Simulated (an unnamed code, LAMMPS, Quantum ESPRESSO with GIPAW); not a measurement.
# Melt-quench, DFT and GIPAW on a model amorphous boron-doped silica, part 2 of 3

LAMMPS, the unnamed code and Quantum ESPRESSO with GIPAW; PBE.

So far: Melt and quench; DFT relaxation.

### Step 2. DFT relaxation (continued)

Level of this step: DFT, PBE, plane waves, PAW, scalar-relativistic, relaxation; PAW set soft_1 (unnamed code).

The steps of the relaxation (22 of 27):

```
step  energy less that of the first step (eV)  largest force component (eV/Å)  pressure (GPa)  volume (Å³)
   1                                   0.0000                          1.7972           -2.27       722.51
   2                                  -1.1156                          1.0849           -1.31       733.09
   3                                  -1.6582                          0.7282           -0.30       737.05
   5                                  -2.0686                          0.3159            0.00       739.20
   6                                  -2.1295                          0.2507            0.06       741.34
   7                                  -2.0924                          0.6280           -0.93       745.38
   8                                  -2.1557                          0.0940            0.01       741.84
  10                                  -2.1747                          0.0767           -0.08       743.68
  11                                  -2.1708                          0.5949           -0.62       744.29
  12                                  -2.1869                          0.1076            0.11       742.47
  13                                  -2.2033                          0.2520           -0.18       742.73
  15                                  -2.3148                          0.2197           -0.13       741.20
  16                                  -2.3758                          0.1391           -0.04       740.05
  17                                  -2.4235                          0.0819            0.02       738.96
  18                                  -2.4693                          0.0788            0.07       735.05
  20                                  -2.4805                          0.0534            0.01       734.53
  21                                  -2.4830                          0.2467            0.10       732.93
  22                                  -2.4814                          0.0622           -0.05       734.47
  23                                  -2.4841                          0.0174            0.00       733.75
  25                                  -2.5750                          0.0813           -0.03       736.23
  26                                  -2.5770                          0.0163            0.00       735.93
 27*                                  -2.5820                          0.0164            0.00       735.93
```

Relaxation steps marked * repeat the geometry before them on a plane-wave basis chosen anew for their cell, so energy and pressure can jump there. Other such steps can lie between the rows shown. Relaxation steps 7, 11, 19, 21 were tried and not accepted.

```
     cell as run  before  after  change
           a (Å)   8.973  8.942  -0.3 %
           b (Å)   8.973  8.889  -0.9 %
           c (Å)   8.973  9.305  +3.7 %
           α (°)   90.00  93.72  +4.1 %
           β (°)   90.00  86.33  -4.1 %
           γ (°)   90.00  87.85  -2.4 %
volume (Å³/atom)   14.75  15.02  +1.9 %
```

The atoms that moved most (Å, as changes of fractional coordinates times the final cell):

```
atom      dx      dy      dz  length
 O31  -0.859   0.735  -1.125   1.595
 O25  -1.059  -0.861  -0.031   1.365
 O22  -0.523   0.157   1.084   1.214
 O19  -0.866  -0.395  -0.202   0.973
 O44  -0.680  -0.348   0.442   0.882
 B16  -0.567  -0.589   0.238   0.852
 O40   0.538  -0.287  -0.105   0.619
 O39   0.430   0.437  -0.085   0.618
```

### Step 3. Electric field gradients

Nuclei with spin above ½ feel the field gradient, which sets the width and offset of their lines. It is a ground-state property, so one SCF run gives it.

This step: DFT, PBE, plane waves, PAW, scalar-relativistic, field gradients; PAW set soft_1, on the relaxed atoms.

Contents of input.yaml:

```yaml
crystal:
  lattice:
    - [8.9358539, 0.17261453, 0.29478348]
    - [0.17261453, 8.88267092, -0.29816373]
    - [0.29478348, -0.29816373, 9.29522363]
  atoms:
    - { symbol: Si, position: [0.94871038, 0.18000211, 0.54723504] }
    - { symbol: Si, position: [0.72465092, 0.22797354, 0.07487928] }
[... 41 atom lines left out ...]
    - { symbol: O, position: [-0.05463089, 0.50418286, 0.91707154] }
    - { symbol: O, position: [0.88850725, 0.82747547, 0.25242414] }
    - { symbol: O, position: [0.87302726, 0.28256948, 0.43027096] }
    - { symbol: O, position: [0.60025823, 0.84069453, 0.17771223] }
    - { symbol: O, position: [0.59859474, 0.9304286, 0.63045578] }
    - { symbol: O, position: [0.59563076, 0.41339533, 0.42987546] }
  symmetry: { detect: false }
kpoints:
  mp_grid: { grid: [2, 2, 2] }
scf:
  occupations: { method: fixed }
hamiltonian:
  xc: pbe
  pseudopotentials: { kind: paw, frozen_core: stored, paw: { folder: soft_1 } }
output:
  forces: true
  stress: true
  efg: { quadrupole_moments_barn: { B: 0.04059, O: -0.02558 } }
  write_density: true
  write_potential: true
  elf: true
  volumetric_format: npy
```

Run with:

```sh
dft run input.yaml --threads 4 --pin off --max-ram 16384MiB --backend cpu --events-out ev --progress --plain --runs-dir out
```

Numbers of over 12 decimals in the logs are rounded to 6 here.

The log of the run:

```text
[... set-up, SCF cycles and energies left out ...]
--- PAW observables at the nuclei: V_zz in 10²¹ V/m², potentials from the cell's mean, atoms counted from 1 ---
  atom   1  Si V_zz =    +1.011187   η = 0.2387   by run symmetry: not_imposed
            electrostatic potential = -1352.127740 V   contact ρ = none
  atom   2  Si V_zz =    -1.186507   η = 0.6032   by run symmetry: not_imposed
            electrostatic potential = -1352.319114 V   contact ρ = none
  atom   3  Si V_zz =    +0.680735   η = 0.7777   by run symmetry: not_imposed
            electrostatic potential = -1352.117401 V   contact ρ = none
  atom   4  Si V_zz =    -1.145192   η = 0.8353   by run symmetry: not_imposed
            electrostatic potential = -1352.268087 V   contact ρ = none
  atom   5  Si V_zz =    +1.824120   η = 0.5825   by run symmetry: not_imposed
            electrostatic potential = -1352.275902 V   contact ρ = none
  atom   6  Si V_zz =    -0.888726   η = 0.9693   by run symmetry: not_imposed
            electrostatic potential = -1352.153584 V   contact ρ = none
  atom   7  Si V_zz =    +1.309128   η = 0.9920   by run symmetry: not_imposed
            electrostatic potential = -1352.088106 V   contact ρ = none
  atom   8  Si V_zz =    +0.950633   η = 0.4221   by run symmetry: not_imposed
            electrostatic potential = -1352.184717 V   contact ρ = none
  atom   9  Si V_zz =    +1.103451   η = 0.5537   by run symmetry: not_imposed
            electrostatic potential = -1352.580285 V   contact ρ = none
  atom  10  Si V_zz =    -1.250999   η = 0.6066   by run symmetry: not_imposed
            electrostatic potential = -1352.430614 V   contact ρ = none
  atom  11  Si V_zz =    -0.650835   η = 0.8159   by run symmetry: not_imposed
            electrostatic potential = -1351.921598 V   contact ρ = none
  atom  12  Si V_zz =    +0.603439   η = 0.9366   by run symmetry: not_imposed
            electrostatic potential = -1351.969592 V   contact ρ = none
  atom  13  Si V_zz =    -1.102414   η = 0.3918   by run symmetry: not_imposed
            electrostatic potential = -1352.368681 V   contact ρ = none
  atom  14  B  V_zz =    +2.431419   η = 0.1183   by run symmetry: not_imposed   C_q = +2.3863 MHz
            electrostatic potential = -317.493977 V   contact ρ = none
  atom  15  B  V_zz =    +2.555482   η = 0.0987   by run symmetry: not_imposed   C_q = +2.5081 MHz
            electrostatic potential = -317.917117 V   contact ρ = none
  atom  16  B  V_zz =    +2.674977   η = 0.1005   by run symmetry: not_imposed   C_q = +2.6254 MHz
            electrostatic potential = -317.679041 V   contact ρ = none
  atom  17  B  V_zz =    +2.429702   η = 0.1034   by run symmetry: not_imposed   C_q = +2.3847 MHz
            electrostatic potential = -317.542491 V   contact ρ = none
  atom  18  O  V_zz =   +10.275094   η = 0.4175   by run symmetry: not_imposed   C_q = -6.3554 MHz
            electrostatic potential = -616.870858 V   contact ρ = none
  atom  19  O  V_zz =   +10.102214   η = 0.3318   by run symmetry: not_imposed   C_q = -6.2484 MHz
            electrostatic potential = -617.063074 V   contact ρ = none
  atom  20  O  V_zz =    +9.782025   η = 0.2540   by run symmetry: not_imposed   C_q = -6.0504 MHz
            electrostatic potential = -616.947218 V   contact ρ = none
  atom  21  O  V_zz =   +10.619405   η = 0.7105   by run symmetry: not_imposed   C_q = -6.5683 MHz
            electrostatic potential = -616.947487 V   contact ρ = none
  atom  22  O  V_zz =    +8.506171   η = 0.0681   by run symmetry: not_imposed   C_q = -5.2613 MHz
            electrostatic potential = -616.850689 V   contact ρ = none
  atom  23  O  V_zz =    +9.953097   η = 0.8067   by run symmetry: not_imposed   C_q = -6.1562 MHz
            electrostatic potential = -616.899936 V   contact ρ = none
  atom  24  O  V_zz =   +10.449644   η = 0.3337   by run symmetry: not_imposed   C_q = -6.4633 MHz
            electrostatic potential = -616.900721 V   contact ρ = none
  atom  25  O  V_zz =    +9.853869   η = 0.6587   by run symmetry: not_imposed   C_q = -6.0948 MHz
[...]
atom  26  O  V_zz =    +8.979465   η = 0.3349   by run symmetry: not_imposed   C_q = -5.5540 MHz
[...]
atom  27  O  V_zz =    +9.443666   η = 0.4341   by run symmetry: not_imposed   C_q = -5.8411 MHz
[...]
atom  28  O  V_zz =   +11.169029   η = 0.6169   by run symmetry: not_imposed   C_q = -6.9083 MHz
[...]
atom  29  O  V_zz =   +11.074549   η = 0.0656   by run symmetry: not_imposed   C_q = -6.8498 MHz
[...]
atom  30  O  V_zz =   +10.476532   η = 0.2133   by run symmetry: not_imposed   C_q = -6.4800 MHz
[...]
atom  31  O  V_zz =    +8.118431   η = 0.1691   by run symmetry: not_imposed   C_q = -5.0214 MHz
[...]
atom  32  O  V_zz =    +9.990193   η = 0.2836   by run symmetry: not_imposed   C_q = -6.1792 MHz
[...]
atom  33  O  V_zz =   +10.706976   η = 0.2063   by run symmetry: not_imposed   C_q = -6.6225 MHz
[...]
atom  34  O  V_zz =   +11.405579   η = 0.0691   by run symmetry: not_imposed   C_q = -7.0546 MHz
[...]
atom  35  O  V_zz =   +11.002359   η = 0.1548   by run symmetry: not_imposed   C_q = -6.8052 MHz
[...]
atom  36  O  V_zz =    +8.886822   η = 0.4223   by run symmetry: not_imposed   C_q = -5.4967 MHz
[...]
atom  37  O  V_zz =    +9.795967   η = 0.2383   by run symmetry: not_imposed   C_q = -6.0590 MHz
[...]
atom  38  O  V_zz =    +9.779428   η = 0.4358   by run symmetry: not_imposed   C_q = -6.0488 MHz
[...]
atom  39  O  V_zz =    +9.505181   η = 0.1833   by run symmetry: not_imposed   C_q = -5.8792 MHz
[...]
atom  40  O  V_zz =   +10.313486   η = 0.5755   by run symmetry: not_imposed   C_q = -6.3791 MHz
[...]
atom  41  O  V_zz =   +11.136489   η = 0.6543   by run symmetry: not_imposed   C_q = -6.8882 MHz
[...]
atom  42  O  V_zz =    +8.863260   η = 0.4030   by run symmetry: not_imposed   C_q = -5.4821 MHz
            electrostatic potential = -617.002634 V   contact ρ = none
  atom  43  O  V_zz =   +10.881048   η = 0.0944   by run symmetry: not_imposed   C_q = -6.7302 MHz
            electrostatic potential = -616.842235 V   contact ρ = none
  atom  44  O  V_zz =    +8.630385   η = 0.4146   by run symmetry: not_imposed   C_q = -5.3381 MHz
            electrostatic potential = -616.997605 V   contact ρ = none
  atom  45  O  V_zz =   +10.779232   η = 0.1231   by run symmetry: not_imposed   C_q = -6.6672 MHz
            electrostatic potential = -616.780271 V   contact ρ = none
  atom  46  O  V_zz =   +10.859182   η = 0.0707   by run symmetry: not_imposed   C_q = -6.7166 MHz
            electrostatic potential = -616.916212 V   contact ρ = none
  atom  47  O  V_zz =    +9.874153   η = 0.2883   by run symmetry: not_imposed   C_q = -6.1074 MHz
            electrostatic potential = -616.959925 V   contact ρ = none
  atom  48  O  V_zz =   +11.668541   η = 0.4221   by run symmetry: not_imposed   C_q = -7.2172 MHz
            electrostatic potential = -616.775845 V   contact ρ = none
  atom  49  O  V_zz =   +11.028171   η = 0.1082   by run symmetry: not_imposed   C_q = -6.8212 MHz
            electrostatic potential = -616.760827 V   contact ρ = none
--- Band table (eV; the first three rows and the last of 8) ---
[...]
```

Run time: 43 s. Hardware: 4 threads of Arm Neoverse V1, shared host; peak memory 2.9 GiB; 2.8 min of CPU time.

The largest coupling is 7.2 MHz, on O48 (bridging B-O-Si).

### Step 4. The SCF step for GIPAW

The magnetic response is built on the occupied wave functions of its own program, converged tightly since errors pass straight into the currents. One k-point at (¼, ¼, ¼) stands for the zone, which converges faster than Γ at the same cost.

A patched development version of Quantum ESPRESSO. The PAW files were made with ld1.x from the pslibrary 1.0.0 recipes, with GIPAW reconstruction switched on.

Contents of scf.in:

```
&control
  calculation = 'scf'
  prefix = 'x'
  outdir = './tmp/'
  pseudo_dir = './'
/
&system
  ibrav = 0
  nat = 49
  ntyp = 3
  ecutwfc = 50
  ecutrho = 330
  nbnd = 128
  nosym = .true.
/
&electrons
  conv_thr = 1.0d-09
  mixing_beta = 0.7
  electron_maxstep = 100
/
ATOMIC_SPECIES
  Si 28.085 Si.pbe-n-kjpaw_psl.1.0.0-gipaw.UPF
  B 10.810 B.pbe-n-kjpaw_psl.1.0.0-gipaw.UPF
  O 15.999 O.pbe-n-kjpaw_psl.1.0.0-gipaw.UPF
CELL_PARAMETERS angstrom
  8.93585390 0.17261453 0.29478348
  0.17261453 8.88267092 -0.29816373
  0.29478348 -0.29816373 9.29522363
ATOMIC_POSITIONS crystal
  Si 0.94871038 0.18000211 0.54723504
  Si 0.72465092 0.22797354 0.07487928
  Si 0.76776088 0.40788988 0.36144239
  Si 0.43593869 0.38033878 0.51438930
  Si 0.41781654 0.83896292 0.19493433
  Si 0.73827920 0.93381949 0.23976598
  Si 0.28076159 0.67008112 0.42464391
  Si 0.25996187 0.12982366 0.37833298
  Si 0.20414226 0.23927747 0.07897377
  Si 0.86817186 0.37533404 0.81357685
  Si 0.45621810 0.83156004 0.67885262
  Si 0.96728496 0.66911842 0.29581446
  Si 0.56515740 0.51026598 0.77859051
  B 0.70291655 -0.00446208 0.54290662
  B 0.46783403 0.35842983 0.00787496
  B 0.00723267 0.46718551 0.04233324
  B 0.31263249 0.95081905 0.94388674
  O 0.82925396 0.05419186 0.59910507
  O 0.79368305 0.24796113 0.91204008
  O 0.30494732 0.49786193 0.47057255
  O 0.68038983 0.00675335 0.39919670
  O 0.54052887 0.24015499 1.06775417
  O 0.54208440 0.47500910 0.94847094
  O 0.34995832 0.93577996 0.79858816
  O 0.04199206 0.31569432 0.05428614
  O 0.74114927 0.46650416 0.72958735
  O 0.98367902 0.28763582 0.68995504
  O 0.03470971 0.57471331 0.14854597
  O 0.33901533 0.97494044 0.30318415
  O 0.77647179 0.06595066 0.13091432
  O 0.31641655 0.35916025 0.00724540
  O 0.83933775 0.57389011 0.38046437
  O 0.10606927 0.10009720 0.47566882
  O 0.34877080 0.78297969 0.54878317
  O 0.10236486 0.70476973 0.40283438
  O 0.37300641 0.68378124 0.26823767
  O 0.38105093 0.21075055 0.47861450
  O 0.76545575 0.36576091 0.18832753
  O 0.22021906 0.23868376 0.25150426
  O 0.35980040 0.84338538 0.03277612
  O 0.22254081 0.07274167 0.99796299
  O 0.45837583 0.39965202 0.68691392
  O 0.52660992 0.68409042 0.74938312
  O -0.05463089 0.50418286 0.91707154
  O 0.88850725 0.82747547 0.25242414
  O 0.87302726 0.28256948 0.43027096
  O 0.60025823 0.84069453 0.17771223
  O 0.59859474 0.93042860 0.63045578
  O 0.59563076 0.41339533 0.42987546
K_POINTS crystal
  1
  0.25 0.25 0.25 1
```

Run with:

```sh
mpirun -np 4 pw.x -in scf.in > scf.out
```

The log of the run:

```text
bravais-lattice index     =            0
     lattice parameter (alat)  =      16.8987  a.u.
     unit-cell volume          =    4966.2870 (a.u.)^3
     number of atoms/cell      =           49
     number of atomic types    =            3
     number of electrons       =       256.00
     number of Kohn-Sham states=          128
     kinetic-energy cutoff     =      50.0000  Ry
     charge density cutoff     =     330.0000  Ry
     scf convergence threshold =      1.0E-09
     mixing beta               =       0.7000
     number of iterations used =            8  plain     mixing
     Exchange-correlation= SLA-PW-PBX-PBC
                           (   1   4   3   4   0   0   0)
[...]
Si                4.00    28.08500     Si( 1.00)
     B                 3.00    10.81000     B ( 1.00)
     O                 6.00    15.99900     O ( 1.00)

     No symmetry found
[...]
number of k points=     1
[...]
Dense  grid:   502753 G-vectors     FFT dimensions: ( 100, 100, 108)

     Smooth grid:   237203 G-vectors     FFT dimensions: (  80,  75,  80)

     Check: negative core charge=   -0.000003

     Initial potential from superposition of free atoms

     starting charge     255.9916, renormalised to     256.0000
     Starting wfcs are  196 randomized atomic wfcs

     Self-consistent Calculation

     iteration #  1     ecut=    50.00 Ry     beta= 0.70
     Davidson diagonalization with overlap
     ethr =  1.00E-02,  avg # of iterations =  2.0

     negative rho (up, down):  7.169E-05 0.000E+00

     total energy              =   -1981.33994084 Ry
     estimated scf accuracy    <      14.77583803 Ry

     iteration #  2     ecut=    50.00 Ry     beta= 0.70
     Davidson diagonalization with overlap
     ethr =  5.77E-03,  avg # of iterations =  9.0

     negative rho (up, down):  8.674E-05 0.000E+00

     total energy              =   -1990.42653932 Ry
     estimated scf accuracy    <       4.98513134 Ry

     iteration #  3     ecut=    50.00 Ry     beta= 0.70
     Davidson diagonalization with overlap
     ethr =  1.95E-03,  avg # of iterations =  2.0

     negative rho (up, down):  3.123E-05 0.000E+00

     total energy              =   -1990.17891591 Ry
     estimated scf accuracy    <       1.54861956 Ry

     iteration #  4     ecut=    50.00 Ry     beta= 0.70
     Davidson diagonalization with overlap
     ethr =  6.05E-04,  avg # of iterations =  8.0

     negative rho (up, down):  1.357E-04 0.000E+00

     total energy              =   -1991.34999316 Ry
     estimated scf accuracy    <       0.35065066 Ry

     iteration #  5     ecut=    50.00 Ry     beta= 0.70
     Davidson diagonalization with overlap
     ethr =  1.37E-04,  avg # of iterations =  3.0

     negative rho (up, down):  3.132E-04 0.000E+00

     total energy              =   -1991.44421986 Ry
     estimated scf accuracy    <       0.02391056 Ry

     iteration #  6     ecut=    50.00 Ry     beta= 0.70
     Davidson diagonalization with overlap
     ethr =  9.34E-06,  avg # of iterations = 10.0

     negative rho (up, down):  2.415E-04 0.000E+00

     total energy              =   -1991.50572772 Ry
     estimated scf accuracy    <       0.20230551 Ry

[...]
total energy              =   -1991.51488870 Ry
[...]
iteration # 26     ecut=    50.00 Ry     beta= 0.70
     Davidson diagonalization with overlap
     ethr =  3.01E-12,  avg # of iterations =  2.0

     negative rho (up, down):  2.641E-04 0.000E+00

     total energy              =   -1991.51488870 Ry
     estimated scf accuracy    <          1.1E-09 Ry

     iteration # 27     ecut=    50.00 Ry     beta= 0.70
     Davidson diagonalization with overlap
     ethr =  4.44E-13,  avg # of iterations =  8.0

     negative rho (up, down):  2.641E-04 0.000E+00

     total energy              =   -1991.51488870 Ry
     estimated scf accuracy    <          1.6E-09 Ry

     iteration # 28     ecut=    50.00 Ry     beta= 0.70
     Davidson diagonalization with overlap
     ethr =  4.44E-13,  avg # of iterations =  2.0

     negative rho (up, down):  2.641E-04 0.000E+00

     End of self-consistent calculation
     [one-electron energies left out]

!    total energy              =   -1991.51488870 Ry
     total all-electron energy =    -12561.068901 Ry
     estimated scf accuracy    <          7.4E-10 Ry

     The total energy is the sum of the following terms:
     one-electron contribution =    -955.32778959 Ry
     hartree contribution      =     603.34876871 Ry
     xc contribution           =    -336.07550438 Ry
     ewald contribution        =    -513.93652689 Ry
     one-center paw contrib.   =    -789.52383655 Ry

     convergence has been achieved in  28 iterations
[...]
JOB DONE.
```

(Continued in part 3 of 3.)

[Banner, clock, file and message-heading lines were taken out of the pw.x and gipaw.x logs.]

[Logs are printed without paths, hosts, clocks, repeated set-up lines and the standing remarks that a program may print on its own settings, such as how far it seeks lower states.]

[Hosts, paths, dates, database ids (printed as entryN), source tags and the programs' standing remarks are cut or masked in the printed files.]

[Where a shifted k mesh is named, it is that of the shielding runs; field gradients and relaxations by the unnamed code can have run on the unshifted mesh.]

[This study's Quantum ESPRESSO runs used a patched development version (8.0dev).]
